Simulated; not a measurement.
## As monolayer: heat capacity C_V against temperature, fitted and tested on a withheld row

System: As monolayer, 2 As in the cell. Cell as run: a = 3.606, b = 3.606, c = 26.580 Å, angles 90.0, 90.0, 120.0°, 2 atoms. From the study “Lattice dynamics of As monolayer”.

Method: DFT PBE, scalar-relativistic, plane waves, PAW. Settings shared by all rows: cutoff 420 eV, 9×9×1 k-mesh, 3×3×1 q-mesh, fixed occupations. Values taken over the cell's volume include its vacuum. The program's warnings: rigid motions undeclared and symmetry narrowed by fft grid. In a sheet or slab the interpolated bending branch near Γ is rough, since the rotational sum rule isn't imposed. The starting cell was built on a prototype and not taken from a measurement. These are harmonic frequencies at zero temperature: anharmonic shifts, linewidths and thermal expansion are left out.

Harmonic thermodynamic functions per atom, from the density of states. Interpolated from a 3×3×1 q mesh.

The table, with one value held back:

| temperature (K) | heat capacity C_V (J/mol-atom/K) |
| --- | --- |
| 0 | 0.00 |
| 100 | 16.47 |
| 200 | 21.98 |
| 300 | 23.51 |
| 400 | ? |
| 500 | 24.39 |
| 600 | 24.55 |
| 700 | 24.64 |
| 800 | 24.71 |
| 900 | 24.75 |
| 1000 | 24.78 |

Q: Fit the rows given and predict the heat capacity C_V at temperature = 400 K.

**Law.** At high temperature the harmonic heat capacity approaches 3R as C_V = 3R (1 − Θ²/20T² + b/T⁴), a parabola in 1/T², with Θ the second-moment Debye temperature. Only rows above 0.85 × 3R are used. In symbols, C_V = c0 + c1 w + c2 w², w = 10⁴/T², with heat capacity C_V in J/mol-atom/K.

**Fit.** Least squares on 8 rows gives c0 = 24.9138, c1 = -13.3517 and c2 = 6.465.

| temperature (K) | w | computed | fit | computed − fit |
| --- | --- | --- | --- | --- |
| 200 | 0.25 | 21.98 | 21.980 | 0.000 |
| 300 | 0.11111 | 23.51 | 23.510 | 0.000 |
| 500 | 0.04 | 24.39 | 24.390 | 0.000 |
| 600 | 0.027778 | 24.55 | 24.548 | 0.002 |
| 700 | 0.020408 | 24.64 | 24.644 | -0.004 |
| 800 | 0.015625 | 24.71 | 24.707 | 0.003 |
| 900 | 0.012346 | 24.75 | 24.750 | 0.000 |
| 1000 | 0.01 | 24.78 | 24.781 | -0.001 |

The intercept, 24.91, stands against 3R = 24.94 J/(mol K). From the linear term, Θ = √(−20 × 10⁴ c1 / c0) = 327 K.

**Prediction.** At temperature = 400 K, w = 0.0625, so the law predicts 24.105 J/mol-atom/K. The computed value is 24.10 J/mol-atom/K, within one unit of its last digit of the prediction. The row lies between fitted rows, so this is an interpolation. The miss is of the size of the rounding of the printed values.

Measured cost: 4.7 min on 8 threads of Arm Neoverse V2, shared host (DFPT phonons and Raman tensors, PBE, As, 2 atoms, k-mesh 9×9×1, cutoff 420 eV, q-mesh 3×3×1).

[Hosts, paths, dates, database ids (printed as entryN), source tags and the programs' standing remarks are cut or masked in the printed files.]
